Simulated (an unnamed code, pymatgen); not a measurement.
**Powder indexing, worked**

Radiation: Co Kα (mean) X-rays, λ = 1.79026 Å. One phase. It contains Ag, Ni and Mg. Its calculated density is 6.69 g/cm³.

Simulated with pymatgen: kinematic powder X-ray diffraction, neutral independent atoms without anomalous dispersion, Lorentz-polarisation factor of an unpolarised beam without monochromator; no thermal factor. In this Laue class inequivalent planes fall at the same angle; a line is named by one strong member, which may differ between radiations. Listed are lines of intensity 0.5 or more between 10° and 80°.

| 2θ (°) | d (Å) | I |
| --- | --- | --- |
| 15.742 | 6.5367 | 51.2 |
| 31.791 | 3.2683 | 11.7 |
| 41.865 | 2.5055 | 14.8 |
| 44.991 | 2.3395 | 100.0 |
| 48.513 | 2.1789 | 22.5 |
| 53.509 | 1.9884 | 58.4 |
| 65.973 | 1.6441 | 8.6 |
| 66.427 | 1.6342 | 1.4 |
| 76.458 | 1.4465 | 17.8 |
| 78.659 | 1.4124 | 4.5 |

**Task.** Index the lines, give the cell and say what the absences tell of the space group.

A cell with hexagonal axes accounts for every line: 1/d² = 4(h² + hk + k²)/(3a²) + l²/c². Least squares over the listed lines gives 4/(3a²) = 0.159300 and 1/c² = 0.023404 Å⁻².

```
2θ (°)  1/d² obs  hkl  1/d² calc
15.742   0.02340  001    0.02340
31.791   0.09362  002    0.09362
41.865   0.15930  100    0.15930
44.991   0.18270  101    0.18270
48.513   0.21064  003    0.21064
53.509   0.25292  012    0.25292
65.973   0.36994  103    0.36994
66.427   0.37446  004    0.37447
76.458   0.47790  110    0.47790
78.659   0.50131  111    0.50130
```

Cell: a = 2.8931 Å, c = 6.5366 Å; volume 47.4 Å³.

In the true structure no condition holds for general hkl: the lattice is primitive. The space group sets no further condition on zones or rows. Absences alone leave P3, P-3, P312, P321, P3m1, P31m, P-31m, P-3m1, P6, P-6, P6/m, P622, P6mm, P-6m2, P-62m and P6/mmm; intensities must choose among them.

The cell's mass is ρV/1.6605 = 191 u, which 1 × MgNiAg (190.87 u each) matches.

The structure behind the pattern is MgNiAg in P3m1 (no. 156):

```
site  atom    x    y       z
  1b    Ag  1/3  2/3  0.9856
  1c    Ni  2/3  1/3  0.6560
  1a    Mg    0    0  0.3517
```

The structure is made up (other elements in a known structure type) and was relaxed with DFT (PBE) in that symmetry; it need not be stable.

Measured cost of the runs behind these results (MgNiAg), all on 4 threads of Arm Neoverse V1, shared host:

| program | run | level | atoms | k-mesh | cutoff | wall time |
| --- | --- | --- | --- | --- | --- | --- |
| pymatgen | X-ray powder pattern | – | – | – | – | 1.6 s |
| unnamed code | cell relaxation | PBE, spin-polarised | 3 | 10×10×4 | 420 eV | 32 s |

[Logs are printed without paths, hosts, clocks, repeated set-up lines and the standing remarks that a program may print on its own settings, such as how far it seeks lower states.]

[A formula made up here can match a known compound.]
